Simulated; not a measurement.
## Is Re-Ti stack of (111) layers a stable metal?

The plan: relax Re-Ti stack of (111) layers, check its phonons, and, if the lattice is stable, compute its Eliashberg function and ρ(T).

Program: an electronic-structure code. Level of theory: DFT PBEsol, scalar-relativistic, plane waves, PAW; PAW set soft_1. Results are calculated unless marked as measured.

### 1. Set-up

The cell holds 2 atoms: 1 Re and 1 Ti. Cell: a = 2.923 Å, b = 2.923 Å, c = 13.386 Å, α = 90.0°, β = 90.0°, γ = 120.0°. Vacuum lies along c.

### 2. Rough relaxation

Large forces or a large pressure at the start call for a first relaxation with loose thresholds.

File input.yaml:

```yaml
crystal:
  lattice:
    - [2.92265, 0.0, 0.0]
    - [-1.46133, 2.53109, 0.0]
    - [0.0, 0.0, 13.38634]
  atoms:
    - { symbol: Re, position: [0.0, 0.0, 0.41086669] }
    - { symbol: Ti, position: [0.33333333, 0.66666667, 0.58913331] }
  periodic: [true, true, false]
kpoints:
  mp_grid: { grid: [9, 9, 1] }
hamiltonian:
  xc: pbesol
  pseudopotentials: { kind: paw, paw: { folder: soft_1 }, xc_functional: pbe }
scf:
  occupations: { method: gaussian, width: 0.1 }
output:
  forces: true
  stress: true
  eigenvalues: true
relax:
  adjacent_minimum: "off"
  f_tol: 0.05
  max_steps: 80
  cell: { stress_2d_tol: 0.02 }
```

On the command line:

```bash
$ dft run input.yaml --threads 4 --pin off --max-ram 12288MiB --backend cpu --events-out ev --progress --plain --runs-dir out
```

Numbers of over 12 decimals in the logs are rounded to 6 here.

The program printed:

```text
Warning: crystal.periodic: the lattice vector that does not repeat stood 0.000° off the slab's normal, 13.386 Å along it as the deck builds it. The run solves the slab on a vector along the normal, 28.573 Å long, with every atom where it was (on the deck's vector they left 11.00 Å outside them, and the widest stretch free of ions among them is 2.39 Å). A fractional position that the run reports is one of the run's ce [...]
The last accepted step is kept in <dir> (removed where the run ends without a failure and the disk answers)
crystal.periodic: the lattice vector that does not repeat stood 0.000° off the slab's normal, 13.386 Å along it as the deck builds it. The run solves the slab on a vector along the normal, 28.573 Å long, with every atom where it was (on the deck's vector they left 11.00 Å outside them, and the widest stretch free of ions among them is 2.39 Å). A fractional position that the run reports is one of the run's cell, which [...]
Engine: dft, aarch64-unknown-linux-gnu
Pseudopotentials: kind: paw
Pseudopotential: Re, paw, valence charge 15, recommended cutoff 420 eV (normal), soft_1/Re.paw
Pseudopotential: Ti, paw, valence charge 12, recommended cutoff 420 eV (normal), soft_1/Ti.paw
Functional definition: PBEsol
  exchange = pbesol_x
  correlation = pbesol_c
Crystal: 2 atoms, lattice volume = 211.366 Å³
Basis set: ecut = 420 eV, 4091 PW (Γ), exchange–correlation on 40×40×384 points (8 copies of the dense FFT grid, shifted against one another)
Bands: 18, of which v1, the nominal top of the filled ones, is band 14 counted from 1 (13 counted from 0)
Symmetry: 6 space group operations
Space group: P3m1 (ITA 156), of the structure as read, at distance tolerance 6.0e-5 Å
k-points: 12 of 81 (time reversal used)
Non-local potential: Re, projectors of the file, l = 0: 3, l = 1: 2, l = 2: 2, l = 3: 1
Non-local potential: Ti, projectors of the file, l = 0: 3, l = 1: 2, l = 2: 3, l = 3: 1
PAW form: soft (Blöchl's): semilocal exchange-correlation on the pseudo side does not see the compensation charge
PAW frozen core: Re, regenerated for the run's functional, and the local potential with it (the file was generated under x = pbe(κ = 0.804, μ = 0.219515), c = pbe(β = 0.066725))
PAW frozen core: Ti, regenerated for the run's functional, and the local potential with it (the file was generated under x = pbe(κ = 0.804, μ = 0.219515), c = pbe(β = 0.066725))
PAW one-centre angular grid: Re, 590 points (default); XC on 64 Gauss nodes
PAW one-centre angular grid: Ti, 590 points (default); XC on 64 Gauss nodes
Initial density: superposition of atomic densities (neutral atoms: chi_scale 0, normalization atom)
Initial wavefunctions: pseudopotential atomic-orbital guess
Functional: x = pbesol(κ = 0.804, μ = 0.123457), c = pbesol(β = 0.046)
SCF iter   1: F=—  HF=-13210.419217 eV  |F-HF|=—  |Δ(HF+E_count)|=         —  Δρ=2.62e-2  dr2=6.17e0  ethr=3.10e-3  ⟨swp⟩=12.4  Hψ=1775  notcnv=0
preconditioner: auto → LDOS  [insulator: Δε(μ)=0.173 eV  Ē_g=3.613 eV  σ=0.100 eV  W_gap=0.55  n_scr=16 (ndim 8)  ℏωp=8.5 eV  f_vac=0.739  D(μ)=1.95/eV (n_scr^D=10)  ε∞_Penn≈6.5  β→1.0]
SCF iter   2: F=—  HF=-13210.473122 eV  |F-HF|=—  |Δ(HF+E_count)|=   5.39e-2  Δρ=2.80e-2  dr2=1.14e1  ethr=3.10e-3  ⟨swp⟩=5.3  Hψ=765  notcnv=0  defer=1
SCF iter   3: F=—  HF=-13209.106680 eV  |F-HF|=—  |Δ(HF+E_count)|=    1.37e0  Δρ=5.04e-3  dr2=1.54e-1  ethr=3.10e-3  ⟨swp⟩=4.2  Hψ=664  notcnv=0
SCF iter   4: F=—  HF=-13209.110528 eV  |F-HF|=—  |Δ(HF+E_count)|=   3.85e-3  Δρ=2.26e-3  dr2=1.11e-2  ethr=5.71e-4  ⟨swp⟩=3.2  Hψ=434  notcnv=0  defer=1
SCF iter   5: F=—  HF=-13209.110252 eV  |F-HF|=—  |Δ(HF+E_count)|=   2.75e-4  Δρ=1.00e-3  dr2=2.00e-3  ethr=4.10e-5  ⟨swp⟩=4.0  Hψ=521  notcnv=0
SCF iter   6: F=—  HF=-13209.111045 eV  |F-HF|=—  |Δ(HF+E_count)|=   7.92e-4  Δρ=4.44e-4  dr2=5.71e-4  ethr=7.40e-6  ⟨swp⟩=3.2  Hψ=379  notcnv=0
SCF iter   7: F=—  HF=-13209.111077 eV  |F-HF|=—  |Δ(HF+E_count)|=   3.19e-5  Δρ=1.56e-4  dr2=5.15e-5  ethr=2.12e-6  ⟨swp⟩=3.4  Hψ=423  notcnv=0
SCF iter   8: F=—  HF=-13209.111219 eV  |F-HF|=—  |Δ(HF+E_count)|=   1.42e-4  Δρ=4.38e-5  dr2=4.03e-6  ethr=1.91e-7  ⟨swp⟩=3.4  Hψ=397  notcnv=0
SCF iter   9: F=—  HF=-13209.111221 eV  |F-HF|=—  |Δ(HF+E_count)|=   2.86e-6  Δρ=1.36e-5  dr2=2.42e-7  ethr=1.49e-8  ⟨swp⟩=3.9  Hψ=447  notcnv=0
SCF iter  10: F=-13209.111222 eV  HF=-13209.111222 eV  |F-HF|=5.30e-8  |Δ(HF+E_count)|=   2.35e-7  Δρ=5.51e-6  dr2=6.76e-8  ethr=3.70e-10  ⟨swp⟩=11.4  Hψ=1421  notcnv=0
SCF 1 converged in 10 iterations: F = -13209.111222 eV  dr2 = 6.76e-8
  greatest PAW one-centre occupation: 0.999 electrons in one spin orbital (limit 2), on the Re atom at site 0 (counted from 0), in its partial waves of l = 0
relax step   1: F+E_penalty+E_count = -13209.11122178 eV  Δ(F+E_penalty+E_count) = +0.000e0 eV  max|allowed force component| = 1.532e0 eV/Å  Δτ_max = 0.0000 Å  P = -19.268 N/m  Ω = 211.366 Å³  fix = [c, alpha, beta]  reactions: c -0.000 N/m  (10 SCF iters, dr2 threshold 1.00e-7 eV, accepted)
Crystal: 2 atoms, lattice volume = 193.344 Å³
Basis set: ecut = 420 eV, 3839 PW (Γ), exchange–correlation on 40×40×384 points (8 copies of the dense FFT grid, shifted against one another)
Initial density: handed on by an earlier stage of this run
Initial wavefunctions: those handed on with the density
SCF iter   1: F=—  HF=-13210.062288 eV  |F-HF|=—  |Δ(HF+E_count)|=         —  Δρ=1.84e-2  dr2=2.07e0  ethr=3.10e-3  ⟨swp⟩=11.5  Hψ=1711  notcnv=0
preconditioner: auto → LDOS  [metal: Δε(μ)=0.012 eV  Ē_g=4.128 eV  σ=0.100 eV  W_gap=0.07  n_scr=16 (ndim 8)  ℏωp=8.9 eV  f_vac=0.767  D(μ)=5.90/eV (n_scr^D=20)  β→1.0]
SCF iter   2: F=—  HF=-13209.906508 eV  |F-HF|=—  |Δ(HF+E_count)|=   1.56e-1  Δρ=1.46e-2  dr2=1.43e0  ethr=3.10e-3  ⟨swp⟩=4.6  Hψ=668  notcnv=0  defer=2
SCF iter   3: F=—  HF=-13209.748441 eV  |F-HF|=—  |Δ(HF+E_count)|=   1.58e-1  Δρ=3.49e-3  dr2=7.15e-2  ethr=3.10e-3  ⟨swp⟩=3.1  Hψ=459  notcnv=0  defer=2
SCF iter   4: F=—  HF=-13209.746849 eV  |F-HF|=—  |Δ(HF+E_count)|=   1.59e-3  Δρ=1.33e-3  dr2=5.87e-3  ethr=2.65e-4  ⟨swp⟩=2.2  Hψ=414  notcnv=0  defer=2
SCF iter   5: F=—  HF=-13209.747593 eV  |F-HF|=—  |Δ(HF+E_count)|=   7.43e-4  Δρ=5.45e-4  dr2=5.64e-4  ethr=2.17e-5  ⟨swp⟩=3.2  Hψ=410  notcnv=0  defer=2
SCF iter   6: F=—  HF=-13209.747871 eV  |F-HF|=—  |Δ(HF+E_count)|=   2.78e-4  Δρ=2.05e-4  dr2=5.90e-5  ethr=2.09e-6  ⟨swp⟩=3.4  Hψ=367  notcnv=0  defer=2
SCF iter   7: F=—  HF=-13209.748013 eV  |F-HF|=—  |Δ(HF+E_count)|=   1.42e-4  Δρ=7.57e-5  dr2=7.04e-6  ethr=2.19e-7  ⟨swp⟩=3.5  Hψ=452  notcnv=0  defer=2
[...]
SCF 3 converged in 9 iterations: F = -13209.883755 eV  dr2 = 3.19e-8
relax step   3: F+E_penalty+E_count = -13209.88375464 eV  Δ(F+E_penalty+E_count) = -1.357e-1 eV  max|allowed force component| = 7.843e-1 eV/Å  Δτ_max = 0.0672 Å  P = -6.875 N/m  Ω = 190.679 Å³  energy of the carried Pulay correction = +8.181e-4 eV  fix = [c, alpha, beta]  reactions: c -0.000 N/m  (9 SCF iters, dr2 threshold 2.00e-7 eV, accepted)
[...]
relax step   4: F+E_penalty+E_count = -13209.95483856 eV  Δ(F+E_penalty+E_count) = -7.108e-2 eV  max|allowed force component| = 9.327e-1 eV/Å  Δτ_max = 0.1546 Å  P = -9.344 N/m  Ω = 184.085 Å³  energy of the carried Pulay correction = +1.097e-3 eV  fix = [c, alpha, beta]  reactions: c -0.000 N/m  (9 SCF iters, dr2 threshold 2.00e-7 eV, accepted)
[...]
relax step   5: F+E_penalty+E_count = -13210.10521219 eV  Δ(F+E_penalty+E_count) = -1.504e-1 eV  max|allowed force component| = 3.277e-1 eV/Å  Δτ_max = 0.0325 Å  P = -2.099 N/m  Ω = 175.697 Å³  energy of the carried Pulay correction = +1.465e-3 eV  fix = [c, alpha, beta]  reactions: c -0.000 N/m  (8 SCF iters, dr2 threshold 2.00e-7 eV, accepted)
[...]
relax step   6: F+E_penalty+E_count = -13210.11522356 eV  Δ(F+E_penalty+E_count) = -1.001e-2 eV  max|allowed force component| = 9.060e-2 eV/Å  Δτ_max = 0.0265 Å  P = +0.311 N/m  Ω = 174.028 Å³  energy of the carried Pulay correction = +1.541e-3 eV  fix = [c, alpha, beta]  reactions: c +0.000 N/m  (8 SCF iters, dr2 threshold 2.00e-7 eV, accepted)
[...]
relax step   7: F+E_penalty+E_count = -13210.11578435 eV  Δ(F+E_penalty+E_count) = -5.608e-4 eV  max|allowed force component| = 9.293e-3 eV/Å  Δτ_max = 0.0068 Å  P = +0.025 N/m  Ω = 174.077 Å³  energy of the carried Pulay correction = +1.538e-3 eV  fix = [c, alpha, beta]  reactions: c +0.000 N/m  (6 SCF iters, dr2 threshold 2.00e-7 eV, accepted)
[...]
relax step   8: F+E_penalty+E_count = -13210.11578988 eV  Δ(F+E_penalty+E_count) = -5.524e-6 eV  max|allowed force component| = 1.380e-4 eV/Å  Δτ_max = 0.0009 Å  P = -0.017 N/m  Ω = 174.154 Å³  energy of the carried Pulay correction = +1.535e-3 eV  fix = [c, alpha, beta]  reactions: c -0.000 N/m  (7 SCF iters, dr2 threshold 1.03e-9 eV, accepted)
Basis set: ecut = 420 eV, 3473 PW (Γ), exchange–correlation on 36×36×384 points (8 copies of the dense FFT grid, shifted against one another)
Initial wavefunctions: pseudopotential atomic-orbital guess (no wavefunctions were taken with the density)
iter 1 solved again at ethr=1.28e-7 eV; its pass at ethr=3.10e-3 eV (dr2=3.46e-5 eV) is discarded
SCF iter   1: F=—  HF=-13210.113923 eV  |F-HF|=—  |Δ(HF+E_count)|=         —  Δρ=1.33e-4  dr2=4.38e-6  ethr=1.28e-7  ⟨swp⟩=7.2  Hψ=2954  notcnv=0
preconditioner: auto → LDOS  [metal: Δε(μ)=0.032 eV  Ē_g=4.208 eV  σ=0.100 eV  W_gap=0.18  n_scr=18 (ndim 8)  ℏωp=9.3 eV  f_vac=0.750  D(μ)=3.88/eV (n_scr^D=18)  β→1.0]
SCF iter   2: F=—  HF=-13210.113956 eV  |F-HF|=—  |Δ(HF+E_count)|=   3.37e-5  Δρ=4.04e-5  dr2=1.37e-5  ethr=1.62e-8  ⟨swp⟩=2.8  Hψ=428  notcnv=0
SCF iter   3: F=—  HF=-13210.113950 eV  |F-HF|=—  |Δ(HF+E_count)|=   6.26e-6  Δρ=9.67e-6  dr2=1.53e-6  ethr=1.62e-8  ⟨swp⟩=3.2  Hψ=366  notcnv=0
SCF iter   4: F=—  HF=-13210.113952 eV  |F-HF|=—  |Δ(HF+E_count)|=   1.36e-6  Δρ=1.34e-5  dr2=7.01e-7  ethr=5.65e-9  ⟨swp⟩=3.7  Hψ=355  notcnv=0
SCF iter   5: F=—  HF=-13210.113952 eV  |F-HF|=—  |Δ(HF+E_count)|=   2.02e-8  Δρ=1.41e-6  dr2=3.41e-9  ethr=2.60e-9  ⟨swp⟩=2.5  Hψ=286  notcnv=0
SCF iter   6: F=—  HF=-13210.113952 eV  |F-HF|=—  |Δ(HF+E_count)|=   7.28e-9  Δρ=5.01e-7  dr2=1.02e-9  ethr=1.26e-11  ⟨swp⟩=4.6  Hψ=609  notcnv=0
SCF iter   7: F=—  HF=-13210.113952 eV  |F-HF|=—  |Δ(HF+E_count)|=   3.83e-9  Δρ=1.97e-7  dr2=2.36e-10  ethr=3.77e-12  ⟨swp⟩=3.8  Hψ=477  notcnv=0
SCF iter   8: F=—  HF=-13210.113952 eV  |F-HF|=—  |Δ(HF+E_count)|=  8.44e-10  Δρ=1.51e-7  dr2=9.07e-11  ethr=1.00e-12  ⟨swp⟩=3.8  Hψ=466  notcnv=0
SCF iter   9: F=—  HF=-13210.113952 eV  |F-HF|=—  |Δ(HF+E_count)|=  4.91e-10  Δρ=6.68e-8  dr2=2.57e-11  ethr=1.00e-12  ⟨swp⟩=1.8  Hψ=259  notcnv=0
SCF iter  10: F=-13210.113952 eV  HF=-13210.113952 eV  |F-HF|=2.91e-11  |Δ(HF+E_count)|=  1.02e-10  Δρ=2.23e-8  dr2=1.75e-12  ethr=1.00e-12  ⟨swp⟩=13.5  Hψ=1859  notcnv=0
SCF 9 converged in 10 iterations: F = -13210.113952 eV  dr2 = 1.75e-12
relax step   9: F+E_penalty+E_count = -13210.11395152 eV  Δ(F+E_penalty+E_count) = +1.838e-3 eV  max|allowed force component| = 4.668e-4 eV/Å  Δτ_max = 0.0000 Å  P = -0.011 N/m  Ω = 174.154 Å³  fix = [c, alpha, beta]  reactions: c -0.000 N/m  stress off target by 1.08e-2 N/m on what of the cell is left free  SCF on the basis re-selected at this cell (its energy is not comparable with the rows above)  (10 SCF iters)
basis re-selected at this cell: Δ(F+E_penalty+E_count) = +1.838e-3 eV, ΔP = +0.006 N/m vs the last step (what re-selecting the basis moved, of the pressure what is left beyond the Pulay correction that the steps carried, after the strain that the cell walked since its last selection, with what the two solves' SCF thresholds leave and, on support functions, any second-order correction that the steps lacked; it is no measure of the basis error at this ecutwfc). The dense FFT grid was sized anew with the basis: this SCF ran on 18×18×192 points, the steps before it on 20×20×192, so part of this shift can come from that change (see relax.cell in the input reference). [rest of the remark cut]
SCF converged after 10 iterations
Free energy (F): -13210.113952 eV
Harris-Foulkes:  -13210.113952 eV  (|F-HF|=2.91e-11)
Internal energy: -13210.094565 eV  (E = F + TS)
E sigma→0 (E₀):  -13210.104258 eV
Entropy (-TS):   -0.019386 eV (-9.693 meV/atom)
Fermi energy:    -5.017119 eV
--- Per-component energies (eV) ---
  E_band       = -880.990158
  E_kinetic    = 805.391418
  E_local      = -63507.625414  (includes V_loc(G=0)·N_el)
  E_nonlocal   = 147.075001
  E_hartree    = 31218.516657
  E_xc         = -468.005544
  E_vxc        = -433.057538  (∫ρ·V_xc dr)
  E_paw        = -9594.725026  (= ΣΔE_a)
  E_vpaw       = -329.806837  (= ΣTr[D̂ρ^β])
  E_aug_tail   = -0.000026  (compensation charges beyond the density's cutoff)
  E_ewald      = 28188.905658
  E_core_change = 0.372711  (= ΣΔE_core)
  E_smearing   = -0.019386  (= −TS)
  E_closure    = -0.000000  (closes the sum)
  Σ components = -13210.113952   (vs F -13210.113952, Δ=0.00e0)
--- Forces (eV/Å), atoms counted from 1 ---
  atom   1  Re     0.00000000     0.00000000    -0.00046709
  atom   2  Ti    -0.00000000    -0.00000000     0.00046653
  max |Σ_I F_I| component: 5.53e-7 eV/Å
--- 2D stress c σ (N/m, compression-positive) ---
       -0.010817      -0.000000       0.000000
       -0.000000      -0.010817       0.000000
        0.000000       0.000000      -0.000000
  P = ½ c Tr σ = -0.0108 N/m
--- Band table (eV; the first three rows and the last of 12) ---
  k-point 0: bands = [... 10 lower, -6.8727, -6.2293, -6.2293, -5.4651, -4.8612, -4.0678, -4.0678, -2.6227]
  k-point 1: bands = [... 10 lower, -6.7425, -6.6875, -5.7412, -5.7181, -5.1233, -4.2462, -3.8149, -2.7678]
  k-point 2: bands = [... 10 lower, -7.1961, -6.9621, -6.2529, -5.0110, -4.3114, -4.3092, -3.6354, -2.6358]
  k-point 11: bands = [... 10 lower, -6.8206, -6.8145, -6.8126, -4.8846, -4.8646, -3.4235, -2.5012, -2.0264]
--- Relaxed structure (8 steps of the walk, 8 accepted, 1 SCFs on fresh bases) ---
  F+E_penalty+E_count = -13210.11395152 eV   max|allowed force component| = 4.668e-4 eV/Å   (the final SCF, on the basis selected at the relaxed cell)
  cell:  # Å, volume = 174.1545 Å³
    - [2.652934, 2.6203482642332554e-6, 0]
    - [-1.326470, 2.297507, 0]
    - [0, 0, 28.572675]
  atoms:
    - { symbol: Re, position: [-1.8836620350187595e-17, 1.850371662847244e-17, 0.193412] }
    - { symbol: Ti, position: [0.333333, 0.666667, 0.275090] }
```

The job ended after 18 s (4 threads of Arm Neoverse V1, shared host; peak memory 0.49 GiB; 64 s of CPU time).

Step by step:

| step | energy less that of the first step (eV) | largest force component (eV/Å) | volume (Å³) |
| --- | --- | --- | --- |
| 1 | 0.0000 | 1.5316 | 211.37 |
| 2 | -0.6368 | 0.5663 | 193.34 |
| 3 | -0.7725 | 0.7843 | 190.68 |
| 4 | -0.8436 | 0.9327 | 184.09 |
| 5 | -0.9940 | 0.3277 | 175.70 |
| 6 | -1.0040 | 0.0906 | 174.03 |
| 7 | -1.0046 | 0.0093 | 174.08 |
| 8 | -1.0046 | 0.0001 | 174.15 |
| 9* | -1.0027 | 0.0005 | 174.15 |

Relaxation steps marked * repeat the geometry before them on a plane-wave basis chosen anew for their cell, so energy and pressure can jump there.

Forces are held to the 6 operations that the run works with; a distortion that breaks them can't arise in this run.

| cell as run | before | after | change |
| --- | --- | --- | --- |
| a (Å) | 2.923 | 2.653 | -9.2 % |
| b (Å) | 2.923 | 2.653 | -9.2 % |

The atoms that moved most (Å, along periodic axes as changes of fractional coordinates times the final cell, across vacuum about the mean position):

| atom | dx | dy | dz | length |
| --- | --- | --- | --- | --- |
| Re1 | 0.000 | 0.000 | 0.026 | 0.026 |
| Ti2 | 0.000 | 0.000 | -0.026 | 0.026 |

Final coordinates:

```xyz
2
Lattice="2.6529 0.0000 0.0000 -1.3265 2.2975 0.0000 0.0000 0.0000 28.5727" Properties=species:S:1:pos:R:3
Re    0.0000    0.0000    5.5263
Ti    0.0000    1.5317    7.8600
```

Numbers from this step:

```
metallic on mesh  : yes
gap on the k-mesh : 0 eV
```

The relaxation ends with a largest force component of 4.7e-4 eV/Å.

### 3. Relaxation

Lattice constant and positions set the bands and the force constants, so the cell is relaxed first.

input.yaml, the sections that differ from step 2:

```yaml
crystal:
  lattice:
    - [2.652934468, 2.6203e-06, 0.0]
    - [-1.3264695033, 2.2975073337, 0.0]
    - [0.0, 0.0, 28.5726751719]
  atoms:
    - { symbol: Re, position: [0.0, 0.0, 0.1934117858] }
    - { symbol: Ti, position: [0.3333333333, 0.6666666667, 0.275089673] }
  periodic: [true, true, false]
kpoints:
  mp_grid: { grid: [12, 12, 1] }
relax:
  adjacent_minimum: "off"
  f_tol: 0.005
  max_steps: 80
  cell: { stress_2d_tol: 0.02 }
# hamiltonian, scf, output: as in step 2
```

The program printed:

```text
[the first part of the log is left out]
  E_xc         = -468.026053
  E_vxc        = -433.094162  (∫ρ·V_xc dr)
  E_paw        = -9594.753372  (= ΣΔE_a)
  E_vpaw       = -329.818962  (= ΣTr[D̂ρ^β])
  E_aug_tail   = -0.000026  (compensation charges beyond the density's cutoff)
  E_ewald      = 28234.875824
  E_core_change = 0.372711  (= ΣΔE_core)
  E_smearing   = -0.019680  (= −TS)
  E_closure    = 0.000000  (closes the sum)
  Σ components = -13210.121706   (vs F -13210.121706, Δ=0.00e0)
--- Forces (eV/Å), atoms counted from 1 ---
[...]
0.013199       0.000000       0.000000
        0.000000       0.013199      -0.000000
        0.000000      -0.000000       0.000000
  P = ½ c Tr σ = 0.0132 N/m
--- Band table (eV; the first three rows and the last of 19) ---
[...]
--- Relaxed structure (3 steps of the walk, 3 accepted, 1 SCFs on fresh bases) ---
[...]
cell:  # Å, volume = 173.8402 Å³
    - [2.650540, 2.617965775277487e-6, 0]
    - [-1.325272, 2.295434, 0]
    - [0, 0, 28.5726751719]
  atoms:
    - { symbol: Re, position: [0, -3.700743415524894e-17, 0.193354] }
    - { symbol: Ti, position: [0.333333, 0.666667, 0.275148] }
```

Wall time 11 s (4 threads); peak memory 0.46 GiB.

Little changed from the start: no atom moved by 0.005 Å and no cell edge by 0.1 %.

### 4. Relaxing tightly for phonons

Residual forces and stress shift phonon frequencies, so the cell is relaxed again, with tight thresholds and the mesh and smearing of this input.

input.yaml, the sections that differ from step 3:

```yaml
crystal:
  lattice:
    - [2.6505398485, 2.618e-06, 0.0]
    - [-1.3252721915, 2.2954335335, 0.0]
    - [0.0, 0.0, 28.5726751719]
  atoms:
    - { symbol: Re, position: [0.0, 0.0, 0.1933537392] }
    - { symbol: Ti, position: [0.3333333333, 0.6666666667, 0.2751477196] }
  periodic: [true, true, false]
scf:
  occupations: { method: methfessel_paxton, width: 0.2 }
relax:
  adjacent_minimum: "off"
  f_tol: 0.001
  max_steps: 60
  cell: { stress_2d_tol: 0.002 }
# kpoints, hamiltonian, output: as in step 3
```

The program printed:

```text
[the first part of the log is left out]
  E_xc         = -468.037230
  E_vxc        = -433.108518  (∫ρ·V_xc dr)
  E_paw        = -9594.764229  (= ΣΔE_a)
  E_vpaw       = -329.841077  (= ΣTr[D̂ρ^β])
  E_aug_tail   = -0.000026  (compensation charges beyond the density's cutoff)
  E_ewald      = 28253.451411
  E_core_change = 0.372711  (= ΣΔE_core)
  E_smearing   = -0.004422  (= −TS)
  E_closure    = -0.000000  (closes the sum)
  Σ components = -13210.112720   (vs F -13210.112720, Δ=0.00e0)
--- Forces (eV/Å), atoms counted from 1 ---
[...]
0.001566       0.000000      -0.000000
        0.000000       0.001566      -0.000000
       -0.000000      -0.000000       0.000000
  P = ½ c Tr σ = 0.0016 N/m
--- Band table (eV; the first three rows and the last of 19) ---
[...]
--- Relaxed structure (4 steps of the walk, 3 accepted, 1 SCFs on fresh bases) ---
[...]
cell:  # Å, volume = 173.7033 Å³
    - [2.649496, 2.6169664884970636e-6, 0]
    - [-1.324750, 2.294530, 0]
    - [0, 0, 28.5726751719]
  atoms:
    - { symbol: Re, position: [0, -3.6991248598906705e-17, 0.193319] }
    - { symbol: Ti, position: [0.333333, 0.666667, 0.275183] }
```

Wall time 13 s (4 threads); peak memory 0.46 GiB.

Little changed from the start: no atom moved by 0.005 Å and no cell edge by 0.1 %.

[end of part 1 of 3]

[Logs are printed without paths, hosts, clocks, repeated set-up lines and the standing remarks that a program may print on its own settings, such as how far it seeks lower states.]

[Hosts, paths, dates, database ids (printed as entryN), source tags and the programs' standing remarks are cut or masked in the printed files.]
